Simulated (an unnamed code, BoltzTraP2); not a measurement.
# Strain and the band edges of KYSe2 (invented, chalcopyrite type)

Wanted: volume and shear deformation potentials of KYSe2 (invented, chalcopyrite type), with elastic constants from the same runs. The cell was relaxed beforehand at this level; its volume lies 17.9 % under that of the starting entry.

Method: DFT PBE, scalar-relativistic, plane waves, PAW, in the unnamed code.

This is a report of a sequence of runs, with most program output left out.

## Step 1: Starting point

The structure is tetragonal, space group I-42d (No. 122). The conventional cell has a = 7.608 Å, b = 7.608 Å, c = 10.557 Å, α = 90.00°, β = 90.00°, γ = 90.00°. Nearest to K lie 4 Se at 3.31 Å. Nearest to Y lie 4 Se at 2.73 Å. Nearest to Se lie 2 Y at 2.73 Å and 2 K at 3.31 Å. Farther neighbours and most contacts between anions are not listed.

## Step 2: Tight relaxation

The runs that follow take small differences, which need a base closer to rest than an ordinary relaxation gives.

input.yaml reads:

```yaml
crystal:
  lattice:
    - [-3.8040805104, 3.8040805104, 5.2782930982]
    - [3.8040805104, -3.8040805104, 5.2782930982]
    - [3.8040805104, 3.8040805104, -5.2782930982]
  atoms:
    - { symbol: K, position: [0.0, 0.0, 0.0] }
    - { symbol: K, position: [0.75, 0.25, 0.5] }
    - { symbol: "Y", position: [0.5, 0.5, 0.0] }
    - { symbol: "Y", position: [0.25, 0.75, 0.5] }
    - { symbol: Se, position: [0.375, 0.8144926337, -0.0605073663] }
    - { symbol: Se, position: [0.875, 0.4355073663, 0.0605073663] }
    - { symbol: Se, position: [0.1855073663, 0.125, 0.5605073663] }
    - { symbol: Se, position: [0.5644926337, 0.625, 0.4394926337] }
kpoints:
  mp_grid: { grid: [4, 4, 4] }
hamiltonian:
  xc: pbe
scf:
  occupations: { method: fixed }
output:
  forces: true
  stress: true
  eigenvalues: true
relax:
  adjacent_minimum: "off"
  f_tol: 0.001
  max_steps: 60
  cell: { stress_tol: 0.01 }
```

Run with:

```sh
dft run input.yaml --threads 4 --pin off --max-ram 9216MiB --backend cpu --events-out ev --progress --plain --runs-dir out
```

The job ended after 4.4 s (4 threads of AMD EPYC 9R45, shared host; peak memory 0.93 GiB).

Little changed from the start: no atom moved by 0.005 Å and no cell edge by 0.1 %.

Numbers from this step:

- free energy: -32661.6784 eV
- pressure: -5.73e-4 GPa
- energy per atom: -4082.7098 eV
- volume per atom: 38.19 Å³
- VBM k: -0.5, -0.5, -0.5
- CBM k: 0, 0, 0
- gap on the ground-state mesh: 2.787 eV
- direct gap on the ground-state mesh: 2.978 eV

## Step 3: Curvature at the band edges

The curvature is taken from levels at small steps around each extremum, in 13 directions and at two step lengths.

input.yaml, the sections that differ from step 2:

```yaml
scf:
  occupations: { method: gaussian, width: 0.01 }
  n_extra_bands: 14
output:
  eigenvalues: true
  eigenstates:
    kpoints:
      - [0.0, 0.0, 0.0]
      - [-0.004843506, 0.004843506, 0.004843506]
      - [0.004843506, -0.004843506, 0.004843506]
      - [0.006720532, 0.006720532, -0.006720532]
      - [0.0, 0.0, 0.006849752]
      - [-0.006849752, 0.006849752, 0.0]
      - [0.001327258, 0.008177009, -0.001327258]
      - [-0.008177009, -0.001327258, 0.008177009]
      [... 98 more points cut here ...]
checkpoint:
  read: start.run
  write: ck
  compress: false
  write_wavefunctions: false
  write_every: 100000
# crystal, kpoints, hamiltonian: as in step 2
# relax: removed
```

Wall time 18 s (4 threads); peak memory 1.5 GiB; 73 s of CPU time.

This step gave:

| Property | Result |
| --- | --- |
| gap | 2.774 eV |
| least direct gap at the extrema | 2.978 eV |

Principal masses from central differences at 0.008 and 0.03 1/Å; none where several bands meet, where no mass tensor could be fitted or where the gap at the point is too small for a parabola. Band extrema:

```csv
band,point,k1,k2,k3,valleys in the zone,degeneracy,E - E_VBM (eV),direct gap there (eV),m1 (m_e),m2 (m_e),m3 (m_e),DOS mass of one valley (m_e),conductivity mass (m_e),non-parabolicity (1/eV)
conduction,Γ,0,0,0,1,1,2.774,2.978,0.466,0.466,0.488,0.473,0.473,-
valence,Γ-S_0 0.99,0.3764,-0.3764,0.3764,4,1,0,3.38,0.92,1.95,4.24,1.96,1.63,-
```

The refined gap is 2.774 eV, 13 meV under the value on the ground-state mesh, which misses an extremum.

## Step 4: Strained cell: uniform, +0.5 %

Uniform scaling of the cell gives the volume potentials and the stiffness against it.

The cell differs from the one that the last finished run ended in (a 7.537 → 7.574 Å, b 7.537 → 7.574 Å, c 7.537 → 7.574 Å).

input.yaml reads:

```yaml
crystal:
  lattice:
    - [-3.823100913, 3.823100913, 5.3046845637]
    - [3.823100913, -3.823100913, 5.3046845637]
    - [3.823100913, 3.823100913, -5.3046845637]
  atoms:
    - { symbol: K, position: [0.0, 0.0, 0.0] }
    - { symbol: K, position: [0.75, 0.25, 0.5] }
    - { symbol: "Y", position: [0.5, 0.5, 0.0] }
    - { symbol: "Y", position: [0.25, 0.75, 0.5] }
    - { symbol: Se, position: [0.375, 0.8144926337, -0.0605073663] }
    - { symbol: Se, position: [0.875, 0.4355073663, 0.0605073663] }
    - { symbol: Se, position: [0.1855073663, 0.125, 0.5605073663] }
    - { symbol: Se, position: [0.5644926337, 0.625, 0.4394926337] }
kpoints:
  mp_grid: { grid: [4, 4, 4] }
hamiltonian:
  xc: pbe
scf:
  occupations: { method: gaussian, width: 0.01 }
  n_extra_bands: 9
output:
  forces: true
  stress: true
  eigenvalues: true
  eigenstates:
    kpoints:
      - [0.0, 0.0, 0.0]
      - [-0.376424609, 0.376424609, -0.376424609]
      - [-0.376424609, 0.376424609, 0.376424609]
  write_potential: true
  volumetric_format: npy
relax:
  adjacent_minimum: "off"
  f_tol: 0.002
  max_steps: 30
```

Elapsed: 7.3 s, on 4 threads; peak memory 0.93 GiB.

Step by step:

```
step  energy less that of the first step (eV)  largest force component (eV/Å)
   1                                   0.0000                          0.0777
   2                                  -0.0025                          0.0080
   3                                  -0.0025                          0.0001
```

The run keeps the 8 symmetry operations that it works with, so distortions that break them were not tested.

The atoms that moved most (Å):

```
atom      dx      dy     dz  length
 Se6   0.016   0.000  0.000   0.016
 Se7   0.000   0.016  0.000   0.016
 Se8   0.000  -0.016  0.000   0.016
 Se5  -0.016   0.000  0.000   0.016
```

The relaxed structure:

```cif
data_structure
_symmetry_space_group_name_H-M 'P 1'
_symmetry_Int_Tables_number 1
_cell_length_a 7.5744
_cell_length_b 7.5744
_cell_length_c 7.5744
_cell_angle_alpha 119.372
_cell_angle_beta 119.372
_cell_angle_gamma 91.091
_cell_volume 310.14
loop_
_atom_site_label
_atom_site_type_symbol
_atom_site_fract_x
_atom_site_fract_y
_atom_site_fract_z
_atom_site_occupancy
K1 K 0.00000 0.00000 0.00000 1
K2 K 0.75000 0.25000 0.50000 1
Y3 Y 0.50000 0.50000 0.00000 1
Y4 Y 0.25000 0.75000 0.50000 1
Se5 Se 0.37500 0.81237 0.93737 1
Se6 Se 0.87500 0.43763 0.06263 1
Se7 Se 0.18763 0.12500 0.56263 1
Se8 Se 0.56237 0.62500 0.43737 1
```

From the run's Fermi level; bands 1 to 52 are filled. Levels at the listed points:

| k1 | k2 | k3 | band 50 (eV) | band 51 (eV) | band 52 (eV) | band 53 (eV) | band 54 (eV) | band 55 (eV) |
| --- | --- | --- | --- | --- | --- | --- | --- | --- |
| 0 | 0 | 0 | -1.934 | -1.559 | -1.559 | 1.381 | 1.838 | 2.269 |
| -0.3764 | 0.3764 | -0.3764 | -1.675 | -1.552 | -1.37 | 2.013 | 2.057 | 2.33 |
| -0.3764 | 0.3764 | 0.3764 | -1.675 | -1.552 | -1.37 | 2.013 | 2.057 | 2.33 |

The pressure is -0.29 GPa.

First to last step the energy falls by 0.003 eV; the largest move, 0.016 Å, is that of Se6 and 3 other atoms alike.

## Step 5: Strained cell: uniform, -0.5 %

The opposite sign, so that central differences cancel the even orders.

The cell differs from the one that the last finished run ended in (a 7.574 → 7.499 Å, b 7.574 → 7.499 Å, c 7.574 → 7.499 Å).

input.yaml: that of step 4 with these lines changed.

```diff
@@ -2,5 +2,5 @@
   lattice:
-    - [-3.823100913, 3.823100913, 5.3046845637]
-    - [3.823100913, -3.823100913, 5.3046845637]
-    - [3.823100913, 3.823100913, -5.3046845637]
+    - [-3.7850601078, 3.7850601078, 5.2519016327]
+    - [3.7850601078, -3.7850601078, 5.2519016327]
+    - [3.7850601078, 3.7850601078, -5.2519016327]
   atoms:
```

The job ended after 7.2 s (4 threads; peak memory 0.92 GiB; 27 s of CPU time).

Relaxation path:

| step | energy less that of the first step (eV) | largest force component (eV/Å) |
| --- | --- | --- |
| 1 | 0.0000 | 0.0808 |
| 2 | -0.0024 | 0.0145 |
| 3 | -0.0025 | 0.0000 |

The run keeps the 8 symmetry operations that it works with, so distortions that break them were not tested.

The atoms that moved most (Å):

```
atom      dx      dy     dz  length
 Se5   0.016   0.000  0.000   0.016
 Se6  -0.016   0.000  0.000   0.016
 Se7   0.000  -0.016  0.000   0.016
 Se8   0.000   0.016  0.000   0.016
```

The relaxed structure:

```cif
data_structure
_symmetry_space_group_name_H-M 'P 1'
_symmetry_Int_Tables_number 1
_cell_length_a 7.4991
_cell_length_b 7.4991
_cell_length_c 7.4991
_cell_angle_alpha 119.372
_cell_angle_beta 119.372
_cell_angle_gamma 91.091
_cell_volume 300.97
loop_
_atom_site_label
_atom_site_type_symbol
_atom_site_fract_x
_atom_site_fract_y
_atom_site_fract_z
_atom_site_occupancy
K1 K 0.00000 0.00000 0.00000 1
K2 K 0.75000 0.25000 0.50000 1
Y3 Y 0.50000 0.50000 0.00000 1
Y4 Y 0.25000 0.75000 0.50000 1
Se5 Se 0.37500 0.81655 0.94155 1
Se6 Se 0.87500 0.43345 0.05845 1
Se7 Se 0.18345 0.12500 0.55845 1
Se8 Se 0.56655 0.62500 0.44155 1
```

From the run's Fermi level; bands 1 to 52 are filled. Levels at the listed points:

```
     k1      k2       k3  band 50 (eV)  band 51 (eV)  band 52 (eV)  band 53 (eV)  band 54 (eV)  band 55 (eV)
      0       0        0        -1.964         -1.61         -1.61         1.406         1.807          2.27
-0.3764  0.3764  -0.3764        -1.707        -1.588        -1.391         1.985         2.018         2.316
-0.3764  0.3764   0.3764        -1.707        -1.588        -1.391         1.985         2.018         2.316
```

The pressure is 0.31 GPa.

From the first step to the last the energy fell by 0.003 eV, and the largest move was 0.016 Å (Se5 and 3 other atoms alike).

## Step 6: Strained cell: along x, +0.5 %

A stretch along x gives the potentials and stresses for that axis.

The cell differs from the one that the last finished run ended in (a 7.499 → 7.546 Å, b 7.499 → 7.546 Å, c 7.499 → 7.546 Å, α 119.4 → 119.1°).

input.yaml: that of step 5 with these lines changed.

```diff
@@ -2,5 +2,5 @@
   lattice:
-    - [-3.7850601078, 3.7850601078, 5.2519016327]
-    - [3.7850601078, -3.7850601078, 5.2519016327]
-    - [3.7850601078, 3.7850601078, -5.2519016327]
+    - [-3.823100913, 3.8040805104, 5.2782930982]
+    - [3.823100913, -3.8040805104, 5.2782930982]
+    - [3.823100913, 3.8040805104, -5.2782930982]
   atoms:
```

Wall time 12 s (4 threads); peak memory 1 GiB.

Step by step:

```csv
step,energy less that of the first step (eV),largest force component (eV/Å)
1,0.0000,0.0324
2,-0.0003,0.0122
3,-0.0004,0.0021
4,-0.0004,0.0003
```

Forces are held to the 4 operations that the run works with; a distortion that breaks them can't arise in this run.

The relaxed structure:

```cif
data_structure
_symmetry_space_group_name_H-M 'P 1'
_symmetry_Int_Tables_number 1
_cell_length_a 7.5464
_cell_length_b 7.5464
_cell_length_c 7.5464
_cell_angle_alpha 119.123
_cell_angle_beta 119.457
_cell_angle_gamma 91.234
_cell_volume 307.06
loop_
_atom_site_label
_atom_site_type_symbol
_atom_site_fract_x
_atom_site_fract_y
_atom_site_fract_z
_atom_site_occupancy
K1 K 0.00019 0.00019 0.00000 1
K2 K 0.74981 0.24981 0.50000 1
Y3 Y 0.49981 0.49981 0.00000 1
Y4 Y 0.25019 0.75019 0.50000 1
Se5 Se 0.37500 0.81365 0.93865 1
Se6 Se 0.87500 0.43635 0.06135 1
Se7 Se 0.18622 0.12500 0.56122 1
Se8 Se 0.56378 0.62500 0.43878 1
```

From the run's Fermi level; bands 1 to 52 are filled. Levels at the listed points:

```csv
k1,k2,k3,band 50 (eV),band 51 (eV),band 52 (eV),band 53 (eV),band 54 (eV),band 55 (eV)
0,0,0,-1.941,-1.577,-1.577,1.385,1.83,2.27
-0.3764,0.3764,-0.3764,-1.68,-1.562,-1.377,2.002,2.048,2.318
-0.3764,0.3764,0.3764,-1.692,-1.563,-1.373,2.008,2.04,2.324
```

## Step 7: Strained cell: along x, -0.5 %

The cell differs from the one that the last finished run ended in (a 7.546 → 7.527 Å, b 7.546 → 7.527 Å, c 7.546 → 7.527 Å, α 119.1 → 119.6°, γ 91.2 → 90.9°).

input.yaml: that of step 6 with these lines changed.

```diff
@@ -2,5 +2,5 @@
   lattice:
-    - [-3.823100913, 3.8040805104, 5.2782930982]
-    - [3.823100913, -3.8040805104, 5.2782930982]
-    - [3.823100913, 3.8040805104, -5.2782930982]
+    - [-3.7850601078, 3.8040805104, 5.2782930982]
+    - [3.7850601078, -3.8040805104, 5.2782930982]
+    - [3.7850601078, 3.8040805104, -5.2782930982]
   atoms:
```

Elapsed: 11 s, on 4 threads; peak memory 0.99 GiB.

The steps of the relaxation:

```
step  energy less that of the first step (eV)  largest force component (eV/Å)
   1                                   0.0000                          0.0331
   2                                  -0.0003                          0.0131
   3                                  -0.0004                          0.0018
   4                                  -0.0004                          0.0018
```

Forces are held to the 4 operations that the run works with; a distortion that breaks them can't arise in this run.

The relaxed structure:

```xyz
8
Lattice="-3.7851 3.8041 5.2783 3.7851 -3.8041 5.2783 3.7851 3.8041 -5.2783" Properties=species:S:1:pos:R:3 pbc="T T T"
K     0.0000    0.0000   -0.0017
K     0.0000    3.8041    2.6409
Y     0.0000    0.0000    5.2801
Y     3.7851    0.0000    2.6374
Se    1.4408   -1.9020    6.5979
Se   -1.4408    1.9020    6.5979
Se    1.8925    2.3569   -1.3196
Se    1.8925    1.4471    3.9587
```

From the run's Fermi level; bands 1 to 52 are filled. Levels at the listed points:

| k1 | k2 | k3 | band 50 (eV) | band 51 (eV) | band 52 (eV) | band 53 (eV) | band 54 (eV) | band 55 (eV) |
| --- | --- | --- | --- | --- | --- | --- | --- | --- |
| 0 | 0 | 0 | -1.958 | -1.595 | -1.595 | 1.399 | 1.813 | 2.264 |
| -0.3764 | 0.3764 | -0.3764 | -1.704 | -1.581 | -1.387 | 1.994 | 2.024 | 2.326 |
| -0.3764 | 0.3764 | 0.3764 | -1.692 | -1.579 | -1.39 | 1.987 | 2.032 | 2.315 |

## Step 8: Strained cell: along z, +0.5 %

A stretch along z gives the potentials and stresses for that axis.

The cell differs from the one that the last finished run ended in (a 7.527 → 7.555 Å, b 7.527 → 7.555 Å, c 7.527 → 7.555 Å, β 119.3 → 119.5°).

input.yaml: that of step 7 with these lines changed.

```diff
@@ -2,5 +2,5 @@
   lattice:
-    - [-3.7850601078, 3.8040805104, 5.2782930982]
-    - [3.7850601078, -3.8040805104, 5.2782930982]
-    - [3.7850601078, 3.8040805104, -5.2782930982]
+    - [-3.8040805104, 3.8040805104, 5.3046845637]
+    - [3.8040805104, -3.8040805104, 5.3046845637]
+    - [3.8040805104, 3.8040805104, -5.3046845637]
   atoms:
```

The job ended after 6.7 s (4 threads; peak memory 0.91 GiB).

From the run's Fermi level; bands 1 to 52 are filled. Levels at the listed points:

```
     k1      k2       k3  band 50 (eV)  band 51 (eV)  band 52 (eV)  band 53 (eV)  band 54 (eV)  band 55 (eV)
      0       0        0        -1.951        -1.576        -1.576         1.395         1.822         2.263
-0.3764  0.3764  -0.3764        -1.687         -1.57        -1.383         1.999         2.041         2.328
-0.3764  0.3764   0.3764        -1.687         -1.57        -1.383         1.999         2.041         2.328
```

(Continued in part 2 of 2.)

[Launcher and loader lines and one remark on files are left out of these logs.]

[Logs are printed without paths, hosts, clocks, repeated set-up lines and the standing remarks that a program may print on its own settings, such as how far it seeks lower states.]

[Hosts, paths, dates, database ids (printed as entryN), source tags and the programs' standing remarks are cut or masked in the printed files.]
